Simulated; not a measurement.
# Simulated STM of Ta2CF2 MXene, 2 layers, AB

Aim: Tersoff-Hamann images and vacuum spectra of Ta2CF2 MXene, 2 layers, AB.

Method: plane-wave DFT, PBE-D3(BJ), built-in PAW, in the first sound run; inputs show where later runs differ.

### 1. Set-up

The cell holds 10 atoms: 4 F, 4 Ta and 2 C. Cell: a = 3.226 Å, b = 3.226 Å, c = 54.372 Å, α = 90.0°, β = 90.0°, γ = 120.0°. Vacuum lies along c.

Structure file:

```cif
data_structure
_symmetry_space_group_name_H-M 'P 1'
_symmetry_Int_Tables_number 1
_cell_length_a 3.2261
_cell_length_b 3.2261
_cell_length_c 54.3715
_cell_angle_alpha 90.000
_cell_angle_beta 90.000
_cell_angle_gamma 120.000
_cell_volume 490.06
loop_
_atom_site_label
_atom_site_type_symbol
_atom_site_fract_x
_atom_site_fract_y
_atom_site_fract_z
_atom_site_occupancy
F1 F 0.33333 0.66667 0.39267 1
Ta2 Ta 0.66667 0.33333 0.41051 1
C3 C 0.00000 0.00000 0.43392 1
Ta4 Ta 0.33333 0.66667 0.45733 1
F5 F 0.66667 0.33333 0.47517 1
F6 F 0.66667 0.33333 0.52483 1
Ta7 Ta 0.00000 0.00000 0.54267 1
C8 C 0.33333 0.66667 0.56608 1
Ta9 Ta 0.66667 0.33333 0.58949 1
F10 F 0.00000 0.00000 0.60733 1
```

### 2. Relaxation

The starting cell is a guess, so the in-plane lattice and the atoms are relaxed first, with the slab cut off from its images along the normal.

input.yaml reads:

```yaml
crystal:
  lattice:
    - [3.22608, 0.0, 0.0]
    - [-1.61304, 2.7938672346, 0.0]
    - [0.0, 0.0, 54.371500067]
  atoms:
    - { symbol: F, position: [0.3333333333, 0.6666666667, 0.3926689529] }
    - { symbol: Ta, position: [0.6666666667, 0.3333333333, 0.4105082584] }
    - { symbol: C, position: [0.0, 0.0, 0.4339198843] }
    - { symbol: Ta, position: [0.3333333333, 0.6666666667, 0.4573315101] }
    - { symbol: F, position: [0.6666666667, 0.3333333333, 0.4751708156] }
    - { symbol: F, position: [0.6666666667, 0.3333333333, 0.5248291844] }
    - { symbol: Ta, position: [0.0, 0.0, 0.5426684899] }
    - { symbol: C, position: [0.3333333333, 0.6666666667, 0.5660801157] }
    - { symbol: Ta, position: [0.6666666667, 0.3333333333, 0.5894917416] }
    - { symbol: F, position: [0.0, 0.0, 0.6073310471] }
  periodic: [true, true, false]
kpoints:
  mp_grid: { grid: [10, 10, 1] }
hamiltonian:
  xc: pbe
  dispersion: d3bj
scf:
  occupations: { method: fermi_dirac, width: 0.05 }
  convergence: { dr2_threshold: 1.0e-09 }
relax:
  f_tol: 0.015
  max_steps: 90
  cell: {}
output:
  write_potential: true
  write_density: true
  volumetric_format: npy
```

On the command line:

```console
$ dft run input.yaml --threads 2 --pin off --max-ram 3072MiB --backend cpu --events-out ev --progress --plain --runs-dir out
```

Numbers of over 12 decimals in the logs are rounded to 6 here.

The log of the run:

```text
Warning: relax.cell: scf.convergence.dr2_threshold = 1e-9 eV is looser than the 2.12922743223e-10 eV advised for a relaxation that steers and ends on the stress (1e-10 eV for each atom of the cell: 10, times the square of relax.cell.stress_2d_tol = 0.05 N/m over 21.7 Å (the atoms' height at the walk's start and 5 Å past either face), 2.307e-2 GPa, over a crystal's default 0.05). What an SCF threshold leaves in a stress goes as its square root, and in the free energy as the threshold itself, and one threshold admits the most on a small cell: [figures from the program's tests cut] Set scf.convergence.dr2_threshold to 2.12922743223e-10 eV or tighter. [rest of the remark cut]
Engine: dft, aarch64-unknown-linux-gnu
Pseudopotentials: kind: paw
Pseudopotential: F, paw, valence charge 7, recommended cutoff 420 eV (normal), F.paw
Pseudopotential: Ta, paw, valence charge 13, recommended cutoff 420 eV (normal), Ta.paw
Pseudopotential: C, paw, valence charge 4, recommended cutoff 420 eV (normal), C.paw
Functional definition: PBE
  parameter kappa = 0.804
  parameter beta = 0.066725
  exchange = pbe_x(kappa = kappa, mu = beta*pi^2/3)
  correlation = pbe_c(beta = beta)
Crystal: 10 atoms, lattice volume = 490.063 Å³
Basis set: ecut = 420 eV, 9733 PW (Γ), exchange–correlation on 48×48×750 points (8 copies of the dense FFT grid, shifted against one another)
Bands: 54, of which v1, the nominal top of the filled ones, is band 44 counted from 1 (43 counted from 0)
Symmetry: 12 space group operations
Space group: P-3m1 (ITA 164), of the structure as read, at distance tolerance 7.9e-5 Å
k-points: 14 of 100
Non-local potential: F, projectors of the file, l = 0: 2, l = 1: 2, l = 2: 1
Non-local potential: Ta, projectors of the file, l = 0: 3, l = 1: 2, l = 2: 2, l = 3: 1
Non-local potential: C, projectors of the file, l = 0: 2, l = 1: 2, l = 2: 1
PAW form: soft (Blöchl's): semilocal exchange-correlation on the pseudo side does not see the compensation charge
PAW one-centre angular grid: F, 110 points (default); XC on 64 Gauss nodes
PAW one-centre angular grid: Ta, 590 points (default); XC on 64 Gauss nodes
PAW one-centre angular grid: C, 110 points (default); XC on 64 Gauss nodes
Initial density: superposition of atomic densities (neutral atoms: chi_scale 0, normalization atom), corrected by the library's trained network
Initial wavefunctions: pseudopotential atomic-orbital guess
Functional: x = pbe(κ = 0.804, μ = 0.219515), c = pbe(β = 0.066725)
SCF iter   1: F=—  HF=-43465.892536 eV  |F-HF|=—  |Δ(HF+E_count)|=         —  Δρ=3.71e-3  dr2=4.55e-1  ethr=1.77e-3  ⟨swp⟩=12.9  Hψ=4820  notcnv=0
preconditioner: auto → LDOS  [metal: Δε(μ)=0.038 eV  Ē_g=8.827 eV  σ=0.050 eV  W_gap=0.18  n_scr=34 (ndim 8)  ℏωp=11.6 eV  f_vac=0.733  D(μ)=6.78/eV (n_scr^D=26)  β→1.0]
SCF iter   2: F=—  HF=-43465.864263 eV  |F-HF|=—  |Δ(HF+E_count)|=   2.83e-2  Δρ=2.85e-3  dr2=6.43e-2  ethr=5.17e-4  ⟨swp⟩=5.0  Hψ=2056  notcnv=0  defer=12
SCF iter   3: F=—  HF=-43465.856790 eV  |F-HF|=—  |Δ(HF+E_count)|=   7.47e-3  Δρ=1.01e-3  dr2=3.26e-2  ethr=7.31e-5  ⟨swp⟩=3.3  Hψ=1850  notcnv=0  defer=12
SCF iter   4: F=—  HF=-43465.854883 eV  |F-HF|=—  |Δ(HF+E_count)|=   1.91e-3  Δρ=3.71e-4  dr2=5.45e-3  ethr=3.71e-5  ⟨swp⟩=2.0  Hψ=946  notcnv=0  defer=12
SCF iter   5: F=—  HF=-43465.854812 eV  |F-HF|=—  |Δ(HF+E_count)|=   7.18e-5  Δρ=1.61e-4  dr2=2.63e-4  ethr=6.19e-6  ⟨swp⟩=3.3  Hψ=1612  notcnv=0  defer=12
SCF iter   6: F=—  HF=-43465.854893 eV  |F-HF|=—  |Δ(HF+E_count)|=   8.18e-5  Δρ=8.73e-5  dr2=7.72e-5  ethr=2.99e-7  ⟨swp⟩=3.1  Hψ=1594  notcnv=0  defer=12
SCF iter   7: F=—  HF=-43465.855084 eV  |F-HF|=—  |Δ(HF+E_count)|=   1.91e-4  Δρ=3.49e-5  dr2=2.42e-5  ethr=8.77e-8  ⟨swp⟩=2.9  Hψ=1385  notcnv=0  defer=12
SCF iter   8: F=—  HF=-43465.855075 eV  |F-HF|=—  |Δ(HF+E_count)|=   9.13e-6  Δρ=1.38e-5  dr2=1.65e-6  ethr=2.75e-8  ⟨swp⟩=3.3  Hψ=1343  notcnv=0  defer=12
SCF iter   9: F=—  HF=-43465.854696 eV  |F-HF|=—  |Δ(HF+E_count)|=   3.79e-4  Δρ=5.50e-6  dr2=4.28e-7  ethr=1.87e-9  ⟨swp⟩=3.0  Hψ=1585  notcnv=0  defer=12
SCF iter  10: F=—  HF=-43465.854696 eV  |F-HF|=—  |Δ(HF+E_count)|=   2.67e-7  Δρ=2.20e-6  dr2=3.45e-8  ethr=4.86e-10  ⟨swp⟩=2.9  Hψ=1288  notcnv=0  defer=12
SCF iter  11: F=—  HF=-43465.854696 eV  |F-HF|=—  |Δ(HF+E_count)|=   9.26e-8  Δρ=1.26e-6  dr2=9.84e-9  ethr=3.92e-11  ⟨swp⟩=3.6  Hψ=1807  notcnv=0  defer=12
SCF iter  12: F=—  HF=-43465.854696 eV  |F-HF|=—  |Δ(HF+E_count)|=   3.22e-8  Δρ=3.41e-7  dr2=3.13e-9  ethr=1.12e-11  ⟨swp⟩=3.4  Hψ=1416  notcnv=0  defer=12
SCF iter  13: F=-43465.854696 eV  HF=-43465.854696 eV  |F-HF|=4.00e-10  |Δ(HF+E_count)|=   2.04e-9  Δρ=1.43e-7  dr2=2.15e-10  ethr=1.14e-12  ⟨swp⟩=13.1  Hψ=6409  notcnv=0
SCF 1 converged in 13 iterations: F = -43465.854696 eV  dr2 = 2.15e-10
  greatest PAW one-centre occupation: 0.999 electrons in one spin orbital (limit 2), on the Ta atom at site 8 (counted from 0), in its partial waves of l = 0
relax step   1: F+E_penalty+E_count = -43465.85469636 eV  Δ(F+E_penalty+E_count) = +0.000e0 eV  max|allowed force component| = 7.855e0 eV/Å  Δτ_max = 0.0000 Å  P = +13.926 N/m  Ω = 490.063 Å³  fix = [c, alpha, beta]  reactions: c +0.000 N/m  (13 SCF iters, accepted)
Crystal: 10 atoms, lattice volume = 490.261 Å³
Initial density: handed on by an earlier stage of this run
Initial wavefunctions: those handed on with the density
iter 1 solved again at ethr=9.70e-4 eV; its pass at ethr=3.10e-3 eV (dr2=8.54e-1 eV) is discarded
SCF iter   1: F=—  HF=-43470.640782 eV  |F-HF|=—  |Δ(HF+E_count)|=         —  Δρ=1.20e-2  dr2=8.69e-1  ethr=9.70e-4  ⟨swp⟩=2.4  Hψ=5289  notcnv=0
preconditioner: auto → LDOS  [metal: Δε(μ)=0.123 eV  Ē_g=8.980 eV  σ=0.050 eV  W_gap=0.49  n_scr=34 (ndim 8)  ℏωp=11.6 eV  f_vac=0.739  D(μ)=2.64/eV (n_scr^D=16)  β→1.0]
SCF iter   2: F=—  HF=-43470.538024 eV  |F-HF|=—  |Δ(HF+E_count)|=   1.03e-1  Δρ=5.74e-3  dr2=2.92e-1  ethr=9.70e-4  ⟨swp⟩=4.8  Hψ=1853  notcnv=0  defer=2
SCF iter   3: F=—  HF=-43470.480897 eV  |F-HF|=—  |Δ(HF+E_count)|=   5.71e-2  Δρ=1.16e-3  dr2=1.54e-2  ethr=3.32e-4  ⟨swp⟩=4.6  Hψ=1871  notcnv=0  defer=18
SCF iter   4: F=—  HF=-43470.480563 eV  |F-HF|=—  |Δ(HF+E_count)|=   3.33e-4  Δρ=4.62e-4  dr2=9.67e-4  ethr=1.75e-5  ⟨swp⟩=3.2  Hψ=1533  notcnv=0  defer=18
SCF iter   5: F=—  HF=-43470.480576 eV  |F-HF|=—  |Δ(HF+E_count)|=   1.23e-5  Δρ=1.45e-4  dr2=6.97e-5  ethr=1.10e-6  ⟨swp⟩=3.9  Hψ=1843  notcnv=0  defer=18
SCF iter   6: F=—  HF=-43470.480785 eV  |F-HF|=—  |Δ(HF+E_count)|=   2.09e-4  Δρ=3.11e-5  dr2=4.07e-6  ethr=7.93e-8  ⟨swp⟩=3.4  Hψ=1658  notcnv=0  defer=18
[...]
relax step   5: F+E_penalty+E_count = -43471.16963891 eV  Δ(F+E_penalty+E_count) = -2.345e-2 eV  max|allowed force component| = 5.733e-2 eV/Å  Δτ_max = 0.0712 Å  P = -0.291 N/m  Ω = 475.796 Å³  energy of the carried Pulay correction = +1.096e-2 eV  fix = [c, alpha, beta]  reactions: c -0.000 N/m  (10 SCF iters, accepted)
[...]
relax step   6: F+E_penalty+E_count = -43471.17347267 eV  Δ(F+E_penalty+E_count) = -3.834e-3 eV  max|allowed force component| = 1.284e-2 eV/Å  Δτ_max = 0.0418 Å  P = +0.025 N/m  Ω = 475.085 Å³  energy of the carried Pulay correction = +1.152e-2 eV  fix = [c, alpha, beta]  reactions: c +0.000 N/m  (11 SCF iters, accepted)
[...]
relax step   7: F+E_penalty+E_count = -43471.17395624 eV  Δ(F+E_penalty+E_count) = -4.836e-4 eV  max|allowed force component| = 1.112e-2 eV/Å  Δτ_max = 0.0175 Å  P = +0.031 N/m  Ω = 474.930 Å³  energy of the carried Pulay correction = +1.164e-2 eV  fix = [c, alpha, beta]  reactions: c +0.000 N/m  (10 SCF iters, accepted)
[...]
relax step   8: F+E_penalty+E_count = -43471.16387438 eV  Δ(F+E_penalty+E_count) = +1.008e-2 eV  max|allowed force component| = 1.111e-2 eV/Å  Δτ_max = 0.0000 Å  P = -0.189 N/m  Ω = 474.930 Å³  fix = [c, alpha, beta]  reactions: c -0.000 N/m  stress off target by 1.89e-1 N/m on what of the cell is left free  SCF on the basis re-selected at this cell (its energy is not comparable with the rows above)  (6 SCF iters)
[...]
relax step   9: F+E_penalty+E_count = -43471.16430753 eV  Δ(F+E_penalty+E_count) = -4.332e-4 eV  max|allowed force component| = 8.615e-3 eV/Å  Δτ_max = 0.0069 Å  P = -0.010 N/m  Ω = 474.499 Å³  energy of the carried Pulay correction = +3.681e-4 eV  fix = [c, alpha, beta]  reactions: c -0.000 N/m  (10 SCF iters, accepted)
iter 1 solved again at ethr=1.68e-7 eV; its pass at ethr=3.10e-3 eV (dr2=1.47e-4 eV) is discarded
SCF iter   1: F=—  HF=-43471.164153 eV  |F-HF|=—  |Δ(HF+E_count)|=         —  Δρ=5.06e-6  dr2=2.59e-8  ethr=1.68e-7  ⟨swp⟩=7.5  Hψ=8988  notcnv=0
eigensolver tolerance schedule: the retry pair's looser diagonalisation over-reported the residual by 5684.06 of it (diagonalisation noise at 0.44 of the residual, at the tolerance the schedule requests for it); recorded, not acted on — ethr = c·dr2/N_el stays at c = 1.0e-1
preconditioner: auto → LDOS  [insulator: Δε(μ)=0.179 eV  Ē_g=8.620 eV  σ=0.050 eV  W_gap=0.60  n_scr=34 (ndim 8)  ℏωp=11.8 eV  f_vac=0.729  D(μ)=1.55/eV (n_scr^D=12)  ε∞_Penn≈2.9  β→1.0]
SCF iter   2: F=—  HF=-43471.163960 eV  |F-HF|=—  |Δ(HF+E_count)|=   1.93e-4  Δρ=5.23e-6  dr2=7.59e-8  ethr=2.95e-11  ⟨swp⟩=7.2  Hψ=3530  notcnv=0
SCF iter   3: F=—  HF=-43471.163960 eV  |F-HF|=—  |Δ(HF+E_count)|=   7.53e-9  Δρ=8.85e-7  dr2=1.96e-9  ethr=2.95e-11  ⟨swp⟩=4.1  Hψ=1741  notcnv=0
SCF iter   4: F=-43471.163960 eV  HF=-43471.163960 eV  |F-HF|=2.33e-10  |Δ(HF+E_count)|=   7.87e-9  Δρ=3.88e-7  dr2=7.61e-10  ethr=1.14e-12  ⟨swp⟩=20.5  Hψ=7701  notcnv=0
SCF 10 converged in 4 iterations: F = -43471.163960 eV  dr2 = 7.61e-10
relax step  10: F+E_penalty+E_count = -43471.16395995 eV  Δ(F+E_penalty+E_count) = +3.476e-4 eV  max|allowed force component| = 8.615e-3 eV/Å  Δτ_max = 0.0000 Å  P = -0.016 N/m  Ω = 474.499 Å³  fix = [c, alpha, beta]  reactions: c -0.000 N/m  stress off target by 1.63e-2 N/m on what of the cell is left free  SCF on the basis re-selected at this cell (its energy is not comparable with the rows above)  (4 SCF iters)
basis re-selected at this cell: Δ(F+E_penalty+E_count) = +3.476e-4 eV, ΔP = -0.006 N/m vs the last step (what re-selecting the basis moved, of the pressure what is left beyond the Pulay correction that the steps carried, after the strain that the cell walked since its last selection, with what the two solves' SCF thresholds leave and, on support functions, any second-order correction that the steps lacked; it is no m [...]
WARN: The output density's exchange-correlation potential varies sharply where the density is thin. Do not read a vacuum level from v_tot or v_xc, or from such a field of the output density. On a cell that repeats whose density bears no net charge and no dipole along the vacuum's axis use v_es (v_loc + v_h of the components); under efield.dipole_correction with no amplitude use v_es + v_field, which holds any externa [...]
SCF converged after 4 iterations
Free energy (F): -43471.163960 eV
Harris-Foulkes:  -43471.163960 eV  (|F-HF|=2.33e-10)
Internal energy: -43471.150860 eV  (E = F + TS)
E sigma→0 (E₀):  -43471.157410 eV
Entropy (-TS):   -0.013100 eV (-1.310 meV/atom)
Fermi energy:    -3.769068 eV
--- Per-component energies (eV) ---
  E_band       = -2286.460203
  E_kinetic    = 2480.256258
  E_local      = -703824.407717  (includes V_loc(G=0)·N_el)
  E_nonlocal   = 407.832919
  E_hartree    = 350365.314958
  E_xc         = -1293.016987
  E_vxc        = -1349.572878  (∫ρ·V_xc dr)
  E_paw        = -34588.133628  (= ΣΔE_a)
  E_vpaw       = -731.216039  (= ΣTr[D̂ρ^β])
  E_aug_tail   = 0.008856  (compensation charges beyond the density's cutoff)
  E_ewald      = 342983.318165
  E_disp       = -2.323683  (pairwise vdW)
  E_smearing   = -0.013100  (= −TS)
  E_closure    = 0.000000  (closes the sum)
  Σ components = -43471.163960   (vs F -43471.163960, Δ=0.00e0)
--- Forces (eV/Å), atoms counted from 1 ---
  atom   1  F     -0.00000000     0.00000000     0.00035838
  atom   2  Ta     0.00000000    -0.00000000     0.00861502
  atom   3  C     -0.00000000     0.00000000    -0.00709389
  atom   4  Ta     0.00000000     0.00000000     0.00058438
  atom   5  F     -0.00000000    -0.00000000    -0.00338892
  atom   6  F      0.00000000     0.00000000     0.00338892
  atom   7  Ta     0.00000000    -0.00000000    -0.00058438
  atom   8  C      0.00000000    -0.00000000     0.00709389
  atom   9  Ta    -0.00000000     0.00000000    -0.00861502
  atom  10  F     -0.00000000    -0.00000000    -0.00035838
  max |Σ_I F_I| component: 1.87e-17 eV/Å
--- 2D stress c σ (N/m, compression-positive) ---
       -0.016281       0.000000      -0.000000
        0.000000      -0.016281      -0.000000
       -0.000000      -0.000000      -0.000000
  P = ½ c Tr σ = -0.0163 N/m
--- Band table (eV; the first three rows and the last of 14) ---
  k-point 0: bands = [... 40 lower, -5.5708, -5.5708, -5.5707, -5.5707, -4.5488, -4.5342, -3.3697, -3.1334, ... 6 higher]
  k-point 1: bands = [... 40 lower, -5.9163, -5.9145, -5.3372, -5.3362, -4.4925, -4.4818, -3.0952, -2.9050, ... 6 higher]
  k-point 2: bands = [... 40 lower, -6.6069, -6.6014, -4.6863, -4.6846, -4.3425, -4.3203, -3.2601, -3.1258, ... 6 higher]
  k-point 13: bands = [... 40 lower, -5.2304, -5.2245, -5.0737, -5.0388, -3.6227, -3.5900, -2.0387, -2.0151, ... 6 higher]
  the weakly bound empty levels are not read free of the cell's end (no_gap_told)
--- Relaxed structure (8 steps of the walk, 8 accepted, 2 SCFs on fresh bases) ---
  F+E_penalty+E_count = -43471.16395995 eV   max|allowed force component| = 8.615e-3 eV/Å   (the final SCF, on the basis selected at the relaxed cell)
  cell:  # Å, volume = 474.4986 Å³
    - [3.174435, 0, 0]
    - [-1.587218, 2.749142, 0]
    - [0, 0, 54.371500067]
  atoms:
    - { symbol: F, position: [0.333333, 0.666667, 0.382060] }
    - { symbol: Ta, position: [0.666667, 0.333333, 0.408041] }
    - { symbol: C, position: [2.4053604916000904e-18, 1.1102230246496959e-17, 0.428283] }
    - { symbol: Ta, position: [0.333333, 0.666667, 0.448520] }
    - { symbol: F, position: [0.666667, 0.333333, 0.474354] }
    - { symbol: F, position: [0.666667, 0.333333, 0.525646] }
    - { symbol: Ta, position: [1.1417011024019212e-17, 1.1102230246495623e-17, 0.551480] }
    - { symbol: C, position: [0.333333, 0.666667, 0.571717] }
    - { symbol: Ta, position: [0.666667, 0.333333, 0.591959] }
    - { symbol: F, position: [1.2538200018334462e-17, 1.1102230246494817e-17, 0.617940] }
```

Wall time 6 min (2 threads of Arm Neoverse N1, shared host); peak memory 0.93 GiB.

Step by step:

| step | energy less that of the first step (eV) | largest force component (eV/Å) | volume (Å³) |
| --- | --- | --- | --- |
| 1 | 0.0000 | 7.8547 | 490.06 |
| 2 | -4.6257 | 2.2574 | 490.26 |
| 3 | -5.0885 | 1.6081 | 477.26 |
| 4 | -5.2915 | 0.2706 | 478.85 |
| 5 | -5.3149 | 0.0573 | 475.80 |
| 6 | -5.3188 | 0.0128 | 475.09 |
| 7 | -5.3193 | 0.0111 | 474.93 |
| 8* | -5.3092 | 0.0111 | 474.93 |
| 9 | -5.3096 | 0.0086 | 474.50 |
| 10* | -5.3093 | 0.0086 | 474.50 |

Relaxation steps marked * repeat the geometry before them on a plane-wave basis chosen anew for their cell, so energy and pressure can jump there.

Forces are held to the 12 operations that the run works with; a distortion that breaks them can't arise in this run.

| cell as run | before | after | change |
| --- | --- | --- | --- |
| a (Å) | 3.226 | 3.174 | -1.6 % |
| b (Å) | 3.226 | 3.174 | -1.6 % |

The atoms that moved most (Å, along periodic axes as changes of fractional coordinates times the final cell, across vacuum about the mean position):

| atom | dx | dy | dz | length |
| --- | --- | --- | --- | --- |
| F1 | 0.000 | 0.000 | -0.577 | 0.577 |
| F10 | 0.000 | 0.000 | 0.577 | 0.577 |
| Ta7 | 0.000 | 0.000 | 0.479 | 0.479 |
| Ta4 | 0.000 | 0.000 | -0.479 | 0.479 |
| C8 | 0.000 | 0.000 | 0.306 | 0.306 |
| C3 | 0.000 | 0.000 | -0.306 | 0.306 |
| Ta9 | 0.000 | 0.000 | 0.134 | 0.134 |
| Ta2 | 0.000 | 0.000 | -0.134 | 0.134 |

This step gave:

- energy at zero smearing: -43471.1574 eV

The lattice constant a goes from 3.226 to 3.174 Å.

(Continued in part 2 of 3.)

[Logs are printed without paths, hosts, clocks, repeated set-up lines and the standing remarks that a program may print on its own settings, such as how far it seeks lower states.]

[Hosts, paths, dates, database ids (printed as entryN), source tags and the programs' standing remarks are cut or masked in the printed files.]
